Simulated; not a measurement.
**KF(001) slab, 2 layers: phonon inputs changed**

Wanted: the effect of changed and faulty phonon settings on KF(001) slab, 2 layers.

Method: DFT LDA, scalar-relativistic, plane waves, PAW; PAW set soft_1.

## (1) The starting structure

The cell holds 4 atoms: 2 F and 2 K. Its edges and angles: a = 3.582 Å, b = 3.582 Å, c = 29.150 Å, α = 90.0°, β = 90.0°, γ = 90.0°. Vacuum lies along c.

## (2) Modes at Γ

The cell comes from relaxations at this level that are not shown. The zone centre comes first: it holds the modes that light can see, as far as symmetry allows. The response to a homogeneous field gives the Born charges and the dielectric tensor.

input.yaml reads:

```yaml
crystal:
  lattice:
    - [2.5329765977, 2.5329765977, 0.0]
    - [-2.5329765977, 2.5329765977, 0.0]
    - [0.0, 0.0, 29.1500029]
  atoms:
    - { symbol: F, position: [0.5, 0.5, 0.2262840388] }
    - { symbol: F, position: [0.0, 0.0, 0.3114517567] }
    - { symbol: K, position: [0.0, 0.0, 0.2242109614] }
    - { symbol: K, position: [0.5, 0.5, 0.3135248341] }
  periodic: [true, true, false]
kpoints:
  mp_grid: { grid: [8, 8, 1] }
hamiltonian:
  xc: lda
  pseudopotentials: { kind: paw, paw: { folder: soft_1 }, xc_functional: pbe }
scf:
  occupations: { method: fixed }
output:
  eigenvalues: true
phonons:
  method: dfpt
  dielectric: true
```

Started as:

```sh
$ dft run input.yaml --threads 8 --pin off --max-ram 16384MiB --backend cpu --events-out ev --progress --plain --runs-dir out
```

Numbers of over 12 decimals in the logs are rounded to 6 here.

Output:

```text
Warning: phonons.dielectric: true without phonons.rigid_motions: the static dielectric tensor ε⁰ will be withheld (ε∞, Z* and the rows of modes are given); for a crystal or a slab, whose only rigid motions are the translations, set phonons.rigid_motions: translations
Warning: crystal.symmetry: narrowed to the stabiliser of the run's FFT grids — unitary ops 16 → 8. A phonons.method: dfpt run fills in the rows of the dynamical matrix that it does not solve by its symmetry operations, which is exact only for operations that map its FFT grids onto themselves: filled in by any other, the frequencies could depend on the order in which like atoms are typed, or, by more than the grids' own error, on where the crystal sits among the grids' points. Excluded: 8 operations. The run can therefore solve more perturbations, solve them on more k-points, or both, and cost more. [rest of the remark cut]
Engine: dft, x86_64-unknown-linux-gnu
Pseudopotentials: kind: paw
Pseudopotential: F, paw, valence charge 7, recommended cutoff 420 eV (normal), soft_1/F.paw
Pseudopotential: K, paw, valence charge 9, recommended cutoff 420 eV (normal), soft_1/K.paw
Functional definition: SPW92
  exchange = slater_x
  correlation = pw_c
Crystal: 4 atoms, lattice volume = 374.051 Å³
Basis set: ecut = 420 eV, 7269 PW (Γ), exchange–correlation on 48×48×400 points (8 copies of the dense FFT grid, shifted against one another)
Bands: 20, of which v1, the nominal top of the filled ones, is band 16 counted from 1 (15 counted from 0)
Symmetry: 16 space group operations
k-points: 21 of 64 (irreducible under 2 space group operations, time reversal used)
Non-local potential: F, projectors of the file, l = 0: 2, l = 1: 2, l = 2: 1
Non-local potential: K, projectors of the file, l = 0: 3, l = 1: 2, l = 2: 2
PAW form: soft (Blöchl's): semilocal exchange-correlation on the pseudo side does not see the compensation charge
PAW frozen core: F, regenerated for the run's functional, and the local potential with it (the file was generated under x = pbe(κ = 0.804, μ = 0.219515), c = pbe(β = 0.066725))
PAW frozen core: K, regenerated for the run's functional, and the local potential with it (the file was generated under x = pbe(κ = 0.804, μ = 0.219515), c = pbe(β = 0.066725))
PAW one-centre angular grid: F, 110 points (default); XC on 64 Gauss nodes
PAW one-centre angular grid: K, 110 points (default); XC on 64 Gauss nodes
Initial density: superposition of atomic densities (neutral atoms: chi_scale 0, normalization atom)
Initial wavefunctions: pseudopotential atomic-orbital guess
Functional: x = slater, c = lda
SCF iter   1: F=—  HF=-4588.401995 eV  |F-HF|=—  |Δ(HF+E_count)|=         —  Δρ=4.28e-2  dr2=8.72e0  ethr=3.10e-3  ⟨swp⟩=8.8  Hψ=2644  notcnv=0  defer=34
preconditioner: auto → Resta (q_TF=auto, 1.811 Å⁻¹)  ε∞=1.3  [insulator: Δε(μ)=9.479 eV  Ē_g=17.349 eV  n_scr=36 (ndim 8)  ℏωp=10.2 eV  f_vac=0.721  ε∞_Penn≈1.3  vacuum switching on, ρ_ref=2.2e-2 e/Å³]
SCF iter   2: F=—  HF=-4585.687479 eV  |F-HF|=—  |Δ(HF+E_count)|=    2.71e0  Δρ=3.23e-2  dr2=1.77e0  ethr=3.10e-3  ⟨swp⟩=4.0  Hψ=1215  notcnv=0  defer=32
SCF iter   3: F=—  HF=-4585.232982 eV  |F-HF|=—  |Δ(HF+E_count)|=   4.54e-1  Δρ=5.81e-3  dr2=2.51e-1  ethr=3.10e-3  ⟨swp⟩=2.5  Hψ=984  notcnv=0  defer=31
SCF iter   4: F=—  HF=-4585.140748 eV  |F-HF|=—  |Δ(HF+E_count)|=   9.22e-2  Δρ=3.36e-3  dr2=2.45e-2  ethr=7.84e-4  ⟨swp⟩=3.1  Hψ=916  notcnv=0  defer=40
SCF iter   5: F=—  HF=-4585.135780 eV  |F-HF|=—  |Δ(HF+E_count)|=   4.97e-3  Δρ=8.73e-4  dr2=2.04e-3  ethr=7.64e-5  ⟨swp⟩=3.7  Hψ=808  notcnv=0  defer=42
SCF iter   6: F=—  HF=-4585.135443 eV  |F-HF|=—  |Δ(HF+E_count)|=   3.37e-4  Δρ=2.67e-4  dr2=2.47e-4  ethr=6.38e-6  ⟨swp⟩=3.0  Hψ=812  notcnv=0  defer=42
SCF iter   7: F=—  HF=-4585.135385 eV  |F-HF|=—  |Δ(HF+E_count)|=   5.82e-5  Δρ=6.60e-5  dr2=1.56e-5  ethr=7.71e-7  ⟨swp⟩=2.3  Hψ=654  notcnv=0  defer=42
SCF iter   8: F=—  HF=-4585.135383 eV  |F-HF|=—  |Δ(HF+E_count)|=   2.11e-6  Δρ=7.38e-6  dr2=1.72e-7  ethr=4.86e-8  ⟨swp⟩=2.2  Hψ=695  notcnv=0  defer=42
SCF iter   9: F=—  HF=-4585.135340 eV  |F-HF|=—  |Δ(HF+E_count)|=   4.30e-5  Δρ=1.18e-6  dr2=2.66e-9  ethr=5.38e-10  ⟨swp⟩=3.2  Hψ=931  notcnv=0  defer=42
SCF iter  10: F=-4585.135340 eV  HF=-4585.135340 eV  |F-HF|=2.09e-11  |Δ(HF+E_count)|=  6.28e-10  Δρ=2.00e-7  dr2=8.58e-11  ethr=1.00e-12  ⟨swp⟩=15.5  Hψ=4328  notcnv=0
SCF 1 converged in 10 iterations: F = -4585.135340 eV  dr2 = 8.58e-11
  greatest PAW one-centre occupation: 0.985 electrons in one spin orbital (limit 2), on the K atom at site 3 (counted from 0), in its partial waves of l = 0
DFPT response loops at Γ: preconditioner auto → none (the input reference at scf.mixing.eps_inf says where Resta's filter doesn't serve); β = 0.50; Broyden in place of MSR1
SCF converged after 10 iterations
Free energy (F): -4585.135340 eV
Harris-Foulkes:  -4585.135340 eV  (|F-HF|=2.09e-11)
Internal energy: -4585.135340 eV  (E = F + TS)
E sigma→0 (E₀):  -4585.135340 eV
Fermi energy:    -6.336877 eV
--- Per-component energies (eV) ---
  E_band       = -494.764653
  E_kinetic    = 905.393218
  E_local      = -43653.346986  (includes V_loc(G=0)·N_el)
  E_nonlocal   = 209.603639
  E_hartree    = 21389.448007
  E_xc         = -419.367691
  E_vxc        = -526.154496  (∫ρ·V_xc dr)
  E_paw        = -1869.337541  (= ΣΔE_a)
  E_vpaw       = -209.157172  (= ΣTr[D̂ρ^β])
  E_aug_tail   = 0.001407  (compensation charges beyond the density's cutoff)
  E_ewald      = 18851.729105
  E_core_change = 0.741504  (= ΣΔE_core)
  E_smearing   = -0.000000  (= −TS)
  E_closure    = -0.000000  (closes the sum)
  Σ components = -4585.135340   (vs F -4585.135340, Δ=0.00e0)
--- Band table (eV; the first three rows and the last of 21) ---
  k-point 0: bands = [... 12 lower, -6.3666, -6.3666, -6.3369, -6.3369, -0.8614 (-0.8616°), -0.4945 (-0.4962°), 0.3840, 0.5035]
  k-point 1: bands = [... 12 lower, -6.4758, -6.4683, -6.4374, -6.4129, -0.6467 (-0.6470°), -0.3190 (-0.3206°), 0.5785, 0.6851]
  k-point 2: bands = [... 12 lower, -6.6821, -6.6082, -6.6065, -6.5930, -0.0535 (-0.0538°), 0.1957 (0.1944°), 1.1472, 1.2247]
  k-point 20: bands = [... 12 lower, -6.4610, -6.4610, -6.3671, -6.3671, 2.2055, 2.2055, 3.7930, 3.7930]
  ° read free of the cell's end (the report's vacuum.weakly_bound_levels)
--- Phonons (Γ-DFPT): 8 representative perturbations + reference, on 21 of 64 k-points (Σ response iterations 38) ---
  ASR residual: 3.294e-4 → 0.000e0 eV/Å²; symmetrization residual: 5.119e-6 eV/Å²
  The last average, over the group as it would stand without the narrowing to the FFT grids, took up to 1.170e-6 eV/Å² of the zone centre's force constants
  ASR residual per site (eV/Å²): 3.28e-4 3.29e-4 1.12e-4 1.10e-4
  Γ frequencies (cm⁻¹): 0.00 0.00 0.00 69.35 69.35 161.80 191.70 236.94 236.94 239.87 239.87 284.27
  ε∞ (high-frequency dielectric tensor):
        1.207931    -0.000000     0.000000
        0.000000     1.207931     0.000000
        0.000000     0.000000     1.101154
  α∞ (the layer's polarisability for a field applied outside it; Å, Gaussian; ε∞ is over the cell's 29.150 Å):
        0.482334    -0.000000     0.000000
        0.000000     0.482334     0.000000
        0.000000     0.000000     0.234644
  ε⁰ (static dielectric tensor): not given — the deck does not say what the cell's rigid motions are, and on a molecule in a box or a wire the rigid rotations would enter the sum over the modes at Γ. For a crystal or a slab, whose only rigid motions are the translations, set phonons.rigid_motions: translations.
  Born effective charges Z* (e; rows j = field, columns β = displacement):
    site 0:
        -1.19620    0.00000    0.00000
         0.00000   -1.19620    0.00000
        -0.00000    0.00000   -0.51906
    site 1:
        -1.19620    0.00000    0.00000
         0.00000   -1.19620    0.00000
         0.00000   -0.00000   -0.51906
    site 2:
         1.19620    0.00000    0.00000
        -0.00000    1.19620    0.00000
         0.00000   -0.00000    0.51906
    site 3:
         1.19620   -0.00000    0.00000
         0.00000    1.19620    0.00000
        -0.00000    0.00000    0.51906
  Z* charge neutrality: 2.766e-5 e pre-enforcement
  k-mesh period / interband length: 28.7 Å / 0.84 Å = 34.21 at k = (0.0000, 0.0000, 0.0000), direct gap 5.475 eV — 14 or more, which is no proof of convergence; an axis of the mesh has one division: compare the results on two meshes, or along an axis of vacuum in a longer cell
  optical modes at Γ without the LO–TO term, one row a degenerate level:
      ω (cm⁻¹)  modes    IR ((D/Å)²/amu)
         69.35      2             0.0000
        161.80      1             0.0000
        191.70      1             0.0000
        236.94      2            10.3278
        239.87      2             0.0000
        284.27      1             0.9723
```

It took 11 s on 8 threads of AMD EPYC 9B45 (Zen 5), shared host; peak memory 1.2 GiB.

Numbers from this step:

```yaml
gap_on_the_k_mesh: 5.475 eV
sum_rule_residual_before_enforcement: 3.29e-4 eV/Å²
miss_of_the_charge_sum_rule: 2.77e-5 e
point_group: 4/mmm
area_per_atom: 3.208 Å²
highest_optical_mode_at_the_zone_centre_no_lo_to_term: 284.3 cm⁻¹
lowest_optical_zone_centre_mode: 69.35 cm⁻¹
largest_born_charge_third_of_the_trace: -0.9705 e
```

Without the LO-TO term. Patterns of degenerate modes are one choice out of their space. The modes at Γ (shares of kinetic energy by element, %):

```
mode  frequency (cm⁻¹)  symmetry  F %  K %
   1               0.0  acoustic   33   67
   2               0.0  acoustic   33   67
   3               0.0  acoustic   33   67
   4              69.3        Eg   33   67
   5              69.3        Eg   33   67
   6             161.8       A1g    0  100
   7             191.7       A1g  100    0
   8             236.9        Eu   67   33
   9             236.9        Eu   67   33
  10             239.9        Eg   67   33
  11             239.9        Eg   67   33
  12             284.3       A2u   67   33
```

Displacements in mode 4 (69.3 cm⁻¹), the largest set to 1:
```
F1  -1.00  0.00  0.00
F2   1.00  0.00  0.00
K3  -1.00  0.00  0.00
K4   1.00  0.00  0.00
```

Displacements in mode 12 (284.3 cm⁻¹), the largest set to 1:
```
F1   0.00  0.00  1.00
F2   0.00  0.00  1.00
K3   0.00  0.00 -0.49
K4   0.00  0.00 -0.49
```

Before it was imposed, the acoustic sum rule was missed by 3.3e-4 eV/Å² and the charge sum rule by 2.8e-5 e. Small misses are needed for a sound result but don't prove that mesh and cutoff are converged. The lowest optical mode is real, 69.3 cm⁻¹.

## (3) The dispersion

Stability and thermal properties need the whole zone. Linear response on a 4×4×1 q mesh gives force constants as far as a supercell of that size would.

input.yaml: that of step 2 with these lines changed.

```diff
@@ -22,2 +22,7 @@
   method: dfpt
-  dielectric: true
+  dielectric: false
+  qmesh: [4, 4, 1]
+  temperatures: { t_max: 1000, t_step: 50 }
+  qpath:
+    path: [[0.0, 0.0, 0.0], [0.0, 0.5, 0.0], [0.5, 0.5, 0.0], [0.0, 0.0, 0.0]]
+    npoints: 10
```

Output:

```text
[...]
Crystal: 4 atoms, lattice volume = 374.051 Å³
Basis set: ecut = 420 eV, 7269 PW (Γ), exchange–correlation on 48×48×400 points (8 copies of the dense FFT grid, shifted against one another)
Bands: 20, of which v1, the nominal top of the filled ones, is band 16 counted from 1 (15 counted from 0)
Symmetry: 16 space group operations
k-points: 15 of 64 (irreducible under 8 space group operations)
[...]
SCF iter   1: F=—  HF=-4588.401715 eV  |F-HF|=—  |Δ(HF+E_count)|=         —  Δρ=4.28e-2  dr2=8.73e0  ethr=3.10e-3  ⟨swp⟩=8.5  Hψ=1837  notcnv=0  defer=24
[...]
SCF iter  11: F=-4585.135340 eV  HF=-4585.135340 eV  |F-HF|=1.46e-11  |Δ(HF+E_count)|=  2.09e-11  Δρ=2.90e-8  dr2=3.14e-12  ethr=1.00e-12  ⟨swp⟩=15.8  Hψ=2623  notcnv=0
SCF 1 converged in 11 iterations: F = -4585.135340 eV  dr2 = 3.14e-12
[...]
NSCF: frozen V_eff on 15 k-points
[...]
DFPT response loops at q = (0, 0, 0) (fractional): preconditioner auto → none (the input reference at scf.mixing.eps_inf says where Resta's filter doesn't serve); β = 0.50; Broyden in place of MSR1
[...]
SCF converged after 11 iterations
Free energy (F): -4585.135340 eV
[...]
Internal energy: -4585.135340 eV  (E = F + TS)
E sigma→0 (E₀):  -4585.135340 eV
Fermi energy:    -6.336876 eV
[...]
--- Band table (eV; the first three rows and the last of 15) ---
  k-point 0: bands = [... 12 lower, -6.3666, -6.3666, -6.3369, -6.3369, -0.8614 (-0.8616°), -0.4946 (-0.4963°), 0.3840, 0.5035]
  k-point 1: bands = [... 12 lower, -6.4758, -6.4683, -6.4374, -6.4129, -0.6467 (-0.6470°), -0.3190 (-0.3206°), 0.5785, 0.6851]
  k-point 2: bands = [... 12 lower, -6.6821, -6.6082, -6.6065, -6.5930, -0.0535 (-0.0538°), 0.1957 (0.1944°), 1.1472, 1.2247]
  k-point 14: bands = [... 12 lower, -6.4610, -6.4610, -6.3671, -6.3671, 2.2055, 2.2055, 3.7930, 3.7930]
  ° read free of the cell's end (the report's vacuum.weakly_bound_levels)
--- Phonons (Γ-DFPT): 8 representative perturbations + reference (Σ response iterations 38) ---
  ASR residual: 4.883e-5 → 0.000e0 eV/Å²; symmetrization residual: 1.547e-6 eV/Å²
[...]
ASR residual per site (eV/Å²): 4.85e-5 4.88e-5 2.50e-5 2.52e-5
[...]
--- Phonons (arbitrary-q DFPT): 6 irreducible q on the 4×4×1 mesh ---
  q = [0.0000, 0.0000, 0.0000] (star 1, of the zone-centre solve; hermiticity 8.18e-7, symmetrization 6.65e-13, taken by the last average 3.07e-7): -0.00 -0.00 -0.00 69.35 69.35 161.80 191.70 236.94 236.94 239.87 239.87 284.27
  q = [0.0000, 0.2500, 0.0000] (star 4, 8 solved perturbations in 416 linear systems a pass and spin channel, the states on 64 of 64 k-point pairs; hermiticity 9.35e-7, symmetrization 4.82e-10, taken by the last average 2.90e-7): 36.24 88.31 107.24 116.16 143.02 150.42 183.24 195.25 227.76 229.20 282.94 318.80
[...]
q = [0.2500, 0.2500, 0.0000] (star 4, 12 solved perturbations on 36 of 64 k-point pairs; hermiticity 9.62e-7, symmetrization 2.68e-10, taken by the last average 2.41e-7): 45.93 76.96 115.71 121.01 160.45 172.62 183.45 192.52 242.34 246.02 256.86 280.53
[...]
sum rule: each row above includes the acoustic sum rule's correction from the zone centre's row sums; it moved no ω² by more than (0.84 cm⁻¹)²
  mesh force constants: q→R imaginary residual 1.26e-18; ASR residual 4.883e-5 → 0.000e0 eV/Å²; symmetrization residual 8.882e-16 eV/Å²
  interpolated dispersion: 31 rows × 12 modes
  density of states and harmonic sums: on the 20×20×1 q-mesh, interpolated from the force constants of a 4×4×1 supercell (no non-analytic term)
  largest difference from the sums on the solved wave vectors: F 5.01e-2 eV, S 6.39e-5 and C_V 1.38e-5 eV/K
  zero-point energy: 0.129468 eV/cell   skipped modes (ω ≤ 0): 5, of them read as no rigid motion or as one in doubt: 2 (2.000e-2 modes/cell left out, lowest -5.57 cm⁻¹)   left out of the sums: 2.29e-3 of the cell's modes: C_V's classical limit lies that fraction below 3 k_B per atom; for a crystal, a wire or a layer, F and S can be off by more, and a phonons.interpolated_qmesh denser along its periods is the remedy for the sampling
```

Run time: 79 s. Hardware: 8 threads; peak memory 1.7 GiB.

This step gave:

```yaml
sum_rule_residual_before_enforcement: 4.88e-5 eV/Å²
lowest_frequency_on_the_path: -5.571 cm⁻¹
highest_frequency_on_the_path_or_at_a_solved_wavevector: 324.8 cm⁻¹
lowest_mode_on_the_q_mesh_acoustic_modes_at_gamma_apart: 36.24 cm⁻¹
```

(Part 1 of 2 ends here.)

[Logs are printed without paths, hosts, clocks, repeated set-up lines and the standing remarks that a program may print on its own settings, such as how far it seeks lower states.]

[Hosts, paths, dates, database ids (printed as entryN), source tags and the programs' standing remarks are cut or masked in the printed files.]
